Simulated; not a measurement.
# 2H-TaSe2 monolayer in a perpendicular field, part 2 of 2

What dipole does a perpendicular field induce in the 2H-TaSe2 monolayer? A positive field points along +c.

Plane-wave DFT, PBE-D3(BJ), built-in PAW.

So far. Step 2 (Relaxing the slab): The lattice constant a goes from 3.470 to 3.437 Å.

### Step 3. Atoms held, field 0

A sawtooth potential applies the field, turning back in the middle of the vacuum. With the dipole correction the typed value is the field outside the slab. The induced dipole is small, so the SCF threshold is tight.

The cell differs from the one that the last finished run ended in (c 38.568 → 21.361 Å).

input.yaml reads:

```yaml
crystal:
  lattice:
    - [3.4370082782, 0.0, 0.0]
    - [-1.7185041391, 2.976536482, 0.0]
    - [0.0, 0.0, 21.3605936089]
  atoms:
    - { symbol: Se, position: [0.3333333333, 0.6666666667, 0.4213366054] }
    - { symbol: Ta, position: [0.0, 0.0, 0.5] }
    - { symbol: Se, position: [0.3333333333, 0.6666666667, 0.5786633946] }
kpoints:
  mp_grid: { grid: [18, 18, 1] }
  band_path:
    path: [[0, 0, 0], [0.5, 0, 0], [0.33333333, 0.33333333, 0], [0, 0, 0]]
    npoints: 16
hamiltonian:
  xc: pbe
  dispersion: d3bj
scf:
  occupations: { method: fermi_dirac, width: 0.02585 }
  convergence: { dr2_threshold: 1.0e-10 }
efield:
  axis: 3
  dipole_correction: true
  ramp_position: 0.97
  ramp_width: 0.06
  amplitude: 0
output:
  dos: { projected: true, e_range: [-6, 5] }
  write_potential: true
  write_density: true
  volumetric_format: npy
  elf: true
```

The run is started by

```sh
$ dft run input.yaml --threads 2 --pin off --max-ram 3072MiB --backend cpu --events-out ev --progress --plain --runs-dir out
```

Numbers of over 12 decimals in the logs are rounded to 6 here.

What it wrote:

```text
[...]
Crystal: 3 atoms, lattice volume = 218.527 Å³
Basis set: ecut = 420 eV, 4247 PW (Γ)
Bands: 27, of which v1, the nominal top of the filled ones, is band 23 counted from 1 (22 counted from 0)
Symmetry: 6 space group operations
k-points: 37 of 324 (time reversal used)
[...]
SCF iter   1: F=—  HF=-20873.794891 eV  |F-HF|=—  |Δ(HF+E_count)|=         —  Δρ=2.47e-3  dr2=4.20e-2  ethr=1.77e-3  p=-0.000 e·Å  D=-1.83e-15 V/Å  ΔV_dip=0.00 eV  dr2_dipole=7.91e-9  V_vac-E_F(+/−)=4.90/4.90 eV  ⟨swp⟩=9.3  Hψ=4730  notcnv=0
efield: sawtooth ramp at fractional position 0.9700 (set: `efield.ramp_position`, or a place that a band, a saddle search or an elastic batch's reference lends), width 0.0600; the density the first Hamiltonian is built on has a dipole p = -0.000 e·Å; the dipole correction subtracts the counter field D = -1.83e-15 V/Å, which shifts the + side's vacuum level by +0.00 eV against the − side's; the planar-averaged density in the ramp window peaks in size at 1.9e-5 e/Å³
[...]
SCF iter   2: F=—  HF=-20873.798447 eV  |F-HF|=—  |Δ(HF+E_count)|=   3.56e-3  Δρ=1.18e-3  dr2=4.74e-3  ethr=9.33e-5  p=-0.000 e·Å  D=-6.45e-6 V/Å  ΔV_dip=0.00 eV  dr2_dipole=1.91e-9  V_vac-E_F(+/−)=5.39/5.39 eV  ⟨swp⟩=3.0  Hψ=1857  notcnv=0
[...]
SCF iter  10: F=-20873.797807 eV  HF=-20873.797807 eV  |F-HF|=7.28e-11  |Δ(HF+E_count)|=  9.17e-10  Δρ=7.30e-8  dr2=9.81e-12  ethr=1.00e-12  p=-0.000 e·Å  D=-3.28e-8 V/Å  ΔV_dip=0.00 eV  dr2_dipole=3.46e-14  V_vac-E_F(+/−)=5.35/5.35 eV  ⟨swp⟩=2.6  Hψ=3669  notcnv=0
SCF 1 converged in 10 iterations: F = -20873.797807 eV  dr2 = 9.81e-12
[...]
NSCF: frozen V_eff on 49 k-points
efield: sawtooth ramp at fractional position 0.9700 (kept from the solve that this one continues, or follows in the run), width 0.0600; the density the first Hamiltonian is built on has a dipole p = -0.000 e·Å; the dipole correction subtracts the counter field D = -3.28e-8 V/Å, which shifts the + side's vacuum level by +0.00 eV against the − side's; the planar-averaged density in the ramp window peaks in size at 1.3e-5 e/Å³
WARN: The output density's exchange-correlation potential varies sharply where the density is thin. Do not read a vacuum level from v_tot or v_xc, or from such a field of the output density. On a cell that repeats whose density bears no net charge and no dipole along the vacuum's axis use v_es (v_loc + v_h of the components); under efield.dipole_correction with no amplitude use v_es + v_field, which holds any externa [...]
SCF converged after 10 iterations
Free energy (F): -20873.797807 eV
[...]
Internal energy: -20873.791358 eV  (E = F + TS)
E sigma→0 (E₀):  -20873.794582 eV
Entropy (-TS):   -0.006450 eV (-2.150 meV/atom)
Fermi energy:    -0.381772 eV
Dipole field:    D = 0.000000 V/Å  (p = 0.000000 e·Å, saw-weighted, corrected)
Work function:   Φ+ = 5.3536 eV   Φ− = 5.3536 eV
Levels:          The Fermi level and band energies are counted from a zero that moves with the ramp; work functions are not
[...]
--- Band table (eV; the first three rows and the last of 37) ---
  k-point 0: bands = [... 19 lower, -2.0181, -1.1948, -1.1948, 0.2635, 2.8778, 2.8778, 2.9672, 2.9672]
  k-point 1: bands = [... 19 lower, -2.1145, -1.2716, -1.1980, 0.2402, 2.7916, 2.7933, 2.9248, 2.9666]
  k-point 2: bands = [... 19 lower, -2.1249, -1.4751, -1.2526, 0.1507, 2.5017, 2.6633, 2.8156, 3.2009]
  k-point 36: bands = [... 19 lower, -3.6917, -3.1361, -2.1442, 0.3056, 1.8444, 3.3208, 3.8148, 4.9680]
```

It took 20 s on 2 threads of Arm Neoverse V1, shared host; peak memory 0.55 GiB; 40 s of CPU time.

Numbers from this step:

```yaml
energy_at_zero_smearing: -20873.7946 eV
work_function_upper_face: 5.354 eV
dipole_along_the_normal: 2.49e-7 e·Å
```

Running mean over a fixed 2.5 Å (it still follows the layers) of the planar mean; the ramp of the sawtooth is left out. The electron's electrostatic potential energy less the Fermi level by z:

z (Å), electron's electrostatic potential energy less the Fermi level (eV) and a bar from the least value:
```
      3.0       5.35 ##############################
      3.5       5.35 ##############################
      4.0       5.35 ##############################
      4.5       5.35 ##############################
      5.0       5.35 ##############################
      5.5       5.35 ##############################
      6.0       5.32 ##############################
      6.5       5.20 ##############################
      7.0       4.62 ############################
      7.5       3.12 #########################
      8.0       1.31 #####################
      8.5      -0.67 #################
      9.0      -3.06 ############
      9.5      -6.29 #####
     10.0      -8.21 #
     10.5      -8.63 
     11.0      -8.58 
     11.5      -7.88 ##
     12.0      -5.40 #######
     12.5      -2.29 ##############
     13.0      -0.10 ##################
     13.5       1.83 ######################
     14.0       3.59 ##########################
     14.5       4.87 #############################
     15.0       5.25 ##############################
     15.5       5.33 ##############################
     16.0       5.35 ##############################
     16.5       5.35 ##############################
     17.0       5.35 ##############################
     17.5       5.35 ##############################
     18.0       5.35 ##############################
```

The density of states has structure finer than the step of the table below, so its rows give means over 0.25 eV, whole bins alone (the curve runs from -6 to 1.99 eV). Peaks (eV: height): -4.350: 4.85, -3.960: 5.95, -3.710: 5.89, -3.520: 6.36, -2.770: 8.25, -1.530: 6.41, -0.070: 5.56.

Table of density of states by energy, zero at the Fermi level; means over each step:

```csv
energy (eV),density of states (states/eV a cell)
-5.75,3.9e-5
-5.50,0.965
-5.25,1.53
-5.00,1.99
-4.75,2.20
-4.50,2.51
-4.25,1.95
-4.00,2.90
-3.75,2.84
-3.50,3.23
-3.25,1.12
-3.00,1.16
-2.75,3.45
-2.50,3.27
-2.25,2.05
-2.00,1.74
-1.75,3.18
-1.50,5.09
-1.25,3.33
-1.00,2.47
-0.75,0.747
-0.50,0.356
-0.25,2.00
0.00,2.92
0.25,1.54
0.50,1.17
0.75,0.101
1.00,0
```

Projected DOS per atom over height of the atomic layer and energy from the Fermi level. Layers: Se Ta Se from below.

Ten even steps from '0' (0.00 states/eV) to '9' (1.93 states/eV), each cell a mean:
```
000
000
000
010
050
191
040
101
626
959
444
333
555
424
111
757
434
434
343
323
111
000
```
Columns: height of the atomic layer (Å) from 9 to 12.4; rows upwards: energy from the Fermi level (eV) from -5.96 to 1.96.

The electronic bands at the labelled points (eV, zero at the Fermi level):

```csv
point,band 19,band 20,band 21,band 22,band 23,band 24,band 25,band 26
Γ,-1.88,-1.64,-0.81,-0.81,0.65,3.26,3.26,3.35
halfway,-3.01,-1.80,-1.31,-1.27,-0.10,2.68,2.93,3.31
M,-3.61,-2.47,-1.58,-0.86,-0.37,3.23,3.55,4.12
halfway,-3.53,-2.70,-2.35,-1.61,0.22,2.89,3.77,4.10
K,-3.79,-3.31,-2.75,-1.76,0.69,2.23,3.70,4.20
halfway,-3.12,-2.55,-1.66,-0.99,-0.06,2.43,3.15,3.21
Γ,-1.88,-1.64,-0.81,-0.81,0.65,3.26,3.26,3.35
```

Valence density in the ca plane at fractional y = 0.667, with atoms of Se within 0.2 Å of it. It is the smooth field of the valence electrons, not physical close to the nuclei.

Ten steps, logarithmic in the rise over the least value, from '0' (0 e/Å³) to '9' (33 e/Å³), each cell a mean:
```
00000000000000000000011111111000000000000000
00000000000000000000001121110000000000000000
00000000000000000001111111111110000000000000
00000000000000000112221111122221000000000000
00000000000000000136642111135652100000000000
00000000000000000259962111248973100000000000
00000000000000000248852111137863100000000000
00000000000000000124432111123432000000000000
00000000000000000011111111111111000000000000
```
Columns run along c (16.0 Å, from fractional 0.09 to 0.84 of the cell), rows up along a (3.4 Å). Atoms in or near the plane, at fractional coordinates: Se at (0.42, 0.33), Se at (0.58, 0.33).

Electrostatic potential energy in the ca plane at fractional y = 0.667, with atoms of Se within 0.2 Å of it. With pseudopotentials it is smooth inside the atoms' cores, unlike the true potential.

Ten even steps from '0' (-19 eV) to '9' (5 eV), each cell a mean:
```
99999999999999999998876422578889999999999999
99999999999999999999886312478999999999999999
99999999999999999987776534677788999999999999
99999999999999999841136666652136899999999999
99999999999999998501203777601202799999999999
99999999999999998314511787404530699999999999
99999999999999998303411787503421799999999999
99999999999999999610005777620004899999999999
99999999999999999875566655665568999999999999
```
Columns run along c (16.0 Å, from fractional 0.09 to 0.84 of the cell; values clipped at the 3rd and 97th percentile), rows up along a (3.4 Å). Atoms in or near the plane, at fractional coordinates: Se at (0.42, 0.33), Se at (0.58, 0.33).

ELF in the ca plane at fractional y = 0.667, with atoms of Se within 0.2 Å of it. It is the smooth field of the valence electrons, not physical close to the nuclei.

Ten even steps from '0' (0.00) to '9' (0.88), each cell a mean:
```
00000000000000000123432122134332100000000000
00000000000000000011221122112210000000000000
00000000000000012456663111256665310000000000
00000000000000247888887312588888863100000000
00000000000002479997677523686689986310000000
00000000000012589983157523673269997410000000
00000000000002589985367523674379996410000000
00000000000001368998887423688899975200000000
00000000000000125778875211478887641000000000
```
Columns run along c (16.0 Å, from fractional 0.09 to 0.84 of the cell), rows up along a (3.4 Å). Atoms in or near the plane, at fractional coordinates: Se at (0.42, 0.33), Se at (0.58, 0.33).

The work function of the upper face is 5.35 eV.

### Step 4. Atoms held, field 0.1 V/Å

input.yaml: that of step 3 with these lines changed.

```diff
@@ -25,5 +25,4 @@
   ramp_width: 0.06
-  amplitude: 0
+  amplitude: 0.1
 output:
-  dos: { projected: true, e_range: [-6, 5] }
   write_potential: true
@@ -31,2 +30 @@
   volumetric_format: npy
-  elf: true
```

What it wrote:

```text
[...]
Crystal: 3 atoms, lattice volume = 218.527 Å³
Basis set: ecut = 420 eV, 4247 PW (Γ)
Bands: 27, of which v1, the nominal top of the filled ones, is band 23 counted from 1 (22 counted from 0)
Symmetry: 6 space group operations
k-points: 37 of 324 (time reversal used)
[...]
--- Band table (eV; the first three rows and the last of 37) ---
  k-point 0: bands = [... 19 lower, -2.0186, -1.1952, -1.1952, 0.2631, 2.8772, 2.8772, 2.9670, 2.9670]
  k-point 1: bands = [... 19 lower, -2.1150, -1.2720, -1.1985, 0.2397, 2.7853, 2.7982, 2.9240, 2.9665]
  k-point 2: bands = [... 19 lower, -2.1253, -1.4755, -1.2531, 0.1503, 2.5001, 2.6632, 2.8151, 3.2005]
  k-point 36: bands = [... 19 lower, -3.6922, -3.1365, -2.1446, 0.3052, 1.8439, 3.3203, 3.8143, 4.9675]
[key lines of the parts left out:]
SCF converged after 12 iterations
Free energy (F): -20873.799389 eV
Fermi energy:    -0.382180 eV
Dipole field:    D = 0.026193 V/Å  (p = 0.031633 e·Å, saw-weighted, corrected)
```

The job ended after 21 s (2 threads; peak memory 0.54 GiB; 41 s of CPU time).

The dipole is 0.0316 e·Å.

### Step 5. Single point, field -0.1 V/Å

input.yaml: that of step 4 with these lines changed.

```diff
@@ -25,3 +25,3 @@
   ramp_width: 0.06
-  amplitude: 0.1
+  amplitude: -0.1
 output:
```

What it wrote:

```text
[...]
Crystal: 3 atoms, lattice volume = 218.527 Å³
Basis set: ecut = 420 eV, 4247 PW (Γ)
Bands: 27, of which v1, the nominal top of the filled ones, is band 23 counted from 1 (22 counted from 0)
Symmetry: 6 space group operations
k-points: 37 of 324 (time reversal used)
[...]
--- Band table (eV; the first three rows and the last of 37) ---
  k-point 0: bands = [... 19 lower, -2.0186, -1.1952, -1.1952, 0.2631, 2.8772, 2.8772, 2.9670, 2.9670]
  k-point 1: bands = [... 19 lower, -2.1150, -1.2720, -1.1985, 0.2397, 2.7853, 2.7982, 2.9240, 2.9665]
  k-point 2: bands = [... 19 lower, -2.1253, -1.4755, -1.2531, 0.1503, 2.5001, 2.6632, 2.8151, 3.2005]
  k-point 36: bands = [... 19 lower, -3.6922, -3.1365, -2.1446, 0.3052, 1.8439, 3.3203, 3.8143, 4.9675]
[key lines of the parts left out:]
SCF converged after 12 iterations
Free energy (F): -20873.799389 eV
Fermi energy:    -0.382180 eV
Dipole field:    D = -0.026193 V/Å  (p = -0.031633 e·Å, saw-weighted, corrected)
```

It took 21 s on 2 threads; peak memory 0.54 GiB.

The dipole is -0.0316 e·Å.

### Step 6. Response, atoms held

This step: plane-wave DFT, PBE-D3(BJ), built-in PAW; response to a field along the normal, atoms held.

The dipoles give the slope, and the difference of two potentials shows where the field is screened.

This step gave:

- equivalent conductor thickness p/(ε₀AE): 5.595 Å
- distance between the outer atoms: 3.361 Å

The dipole of the cell by applied field:

| applied field (V/Å) | dipole of the cell (e·Å) |
| --- | --- |
| -0.1000 | -0.0316 |
| 0.0000 | 2.5e-7 |
| 0.1000 | 0.0316 |

Local field over the applied field, running mean. From the potentials at -0.1 and 0.1 V/Å; running mean over 2.5 Å. Table of local field over applied field by z:

```csv
z (Å),local field over applied field
4.5,0.999
5.0,0.996
5.5,0.988
6.0,0.964
6.5,0.907
7.0,0.793
7.5,0.629
8.0,0.451
8.5,0.275
9.0,0.133
9.5,0.0643
10.0,0.0440
10.5,0.0279
11.0,0.0316
11.5,0.0485
12.0,0.0761
12.5,0.166
13.0,0.323
13.5,0.501
14.0,0.677
14.5,0.831
15.0,0.928
15.5,0.973
16.0,0.991
16.5,0.997
17.0,0.999
```

Electrons, planar mean, per unit field. Table of induced electron density by z:

z (Å), induced electron density (e/Å³ per V/Å) and a bar from the least value:
```
     4.01    0.00000 ###############
     4.30    0.00000 ###############
     4.75    0.00001 ###############
     5.04    0.00002 ###############
     5.49    0.00005 ###############
     5.79    0.00010 ###############
     6.23    0.00026 ################
     6.53    0.00048 #################
     6.82    0.00086 ##################
     7.27    0.00189 #######################
     7.57    0.00286 ##########################
     8.01    0.00374 ##############################
     8.31    0.00278 ##########################
     8.75    0.00078 ##################
     9.05    0.00062 #################
     9.35    0.00093 ###################
     9.79   -0.00013 ##############
    10.09   -0.00117 ##########
    10.53   -0.00041 #############
    10.83    0.00041 #################
    11.27    0.00117 ####################
    11.57    0.00013 ################
    12.02   -0.00093 ###########
    12.31   -0.00062 #############
    12.61   -0.00078 ############
    13.05   -0.00278 ####
    13.35   -0.00374 
    13.80   -0.00286 ####
    14.09   -0.00189 #######
    14.54   -0.00086 ############
    14.83   -0.00048 #############
    15.13   -0.00026 ##############
    15.58   -0.00010 ###############
    15.87   -0.00005 ###############
    16.32   -0.00002 ###############
    16.61   -0.00001 ###############
    17.06    0.00000 ###############
    17.36    0.00000 ###############
```

By hand: between -0.1 and 0.1 V/Å the dipole changes by 0.06327 e·Å, a slope of 0.3163 e·Å²/V. A perfect conductor of thickness t has p = ε₀AEt, so t = 180.95 × 0.3163 / 10.230 = 5.60 Å (e/ε₀ = 180.95 V·Å, A in Å²).

The induced dipole is that of a conductor 5.60 Å thick.

### Step 7. Results

```yaml
gap_without_field: none
work_function_upper_face: 5.35 eV
equivalent_conductor_thickness_atoms_held: 5.60 Å
```

The induced dipole equals that of a perfect conductor 5.60 Å thick, while the outer atoms lie 3.36 Å apart. There is no gap over 0.03 eV, with or without the field. The first relaxation ran with spin and lost its moment, and the later runs have none; other magnetic states were not tried. Spin-orbit coupling is left out, which matters for the bands of elements this heavy.

[Logs are printed without paths, hosts, clocks, repeated set-up lines and the standing remarks that a program may print on its own settings, such as how far it seeks lower states.]

[Hosts, paths, dates, database ids (printed as entryN), source tags and the programs' standing remarks are cut or masked in the printed files.]

[Maps of the electrostatic potential energy from the program leave out the sawtooth potential of an applied field or a dipole correction, so their vacuum need not be flat; planar profiles and work functions include it.]

[The density of states shown here was stored with 400 of the rows of the run's finer table, so its peaks can read low, often by over a quarter, or be missed, and its means over a window can be off by a tenth or more.]
